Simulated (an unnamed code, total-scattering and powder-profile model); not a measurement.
**A powder scan of Be3Bi**

Simulated profile: kinematic lines, pseudo-Voigt shape with a Gaussian part from the instrument and a Lorentzian part 0.9λ/(D cos θ) + 4ε tan θ from the sample; no absorption or asymmetry.

Set-up: Cu Kα1 X-rays, λ = 1.5406 Å; 10° to 120° in steps of 0.02°; instrument width H² = U tan²θ + V tan θ + W with U = 0.0113, V = -0.00509, W = 0.00983 deg²; strongest peak 30000 counts, Poisson noise, background 0.5 % of it at low angle. The phase is pure Be3Bi. The structure is made up (other elements in a known structure type) and was relaxed with DFT (PBE) in that symmetry; it need not be stable. Peaks picked from the smoothed scan:

```tsv
2θ (°)	height	FWHM (°)
22.730	100.0	0.182
32.364	73.8	0.200
39.916	31.5	0.219
46.419	14.1	0.233
52.286	29.8	0.243
57.722	19.9	0.261
67.750	6.6	0.283
72.466	10.1	0.307
77.098	6.4	0.332
81.609	6.5	0.336
86.099	1.8	0.341
90.561	3.6	0.367
95.034	6.1	0.427
104.098	0.8	0.428
108.673	4.3	0.485
113.455	3.1	0.511
118.400	2.3	0.572
```

Picked widths are read at half the prominence, so those of peaks with close neighbours or at the end of the range are artefacts.

Q: What cell do the peaks give, and how far can it be trusted?

On cubic axes (1/d² = (h² + k² + l²)/a²) the peaks free of neighbours at other d are 22.730° = 100, 32.364° = 110, 39.916° = 111, 46.419° = 200, 52.286° = 210, 57.722° = 211, 67.750° = 220, 72.466° = 221+300, 77.098° = 310, 81.609° = 311, 86.099° = 222, 90.561° = 320, 95.034° = 321, 104.098° = 400, 108.673° = 410+322, 113.455° = 411+330, 118.400° = 331. Least squares on the picked positions gives a = 3.9088 Å, r.m.s. 0.0152° in 2θ.

The simulation used a = 3.9090 Å in Pm-3m, with crystallites of 100 nm and microstrain 0.001; 17 lines above 0.2 % of the strongest lie in the range and 17 maxima were picked. The fitted edges miss the true ones by up to 0.0003 Å.

In the true structure no condition holds for general hkl: the lattice is primitive. The space group sets no further condition on zones or rows. Absences alone leave P23, Pm-3, P432, P-43m and Pm-3m; intensities must choose among them.

Measured cost: 1.4 s on 4 threads of Arm Neoverse V2, shared host (unnamed code, cell relaxation, PBE, Be3Bi, 4 atoms, k-mesh 7×7×7, cutoff 420 eV).

[Logs are printed without paths, hosts, clocks, repeated set-up lines and the standing remarks that a program may print on its own settings, such as how far it seeks lower states.]

[A formula made up here can match a known compound.]
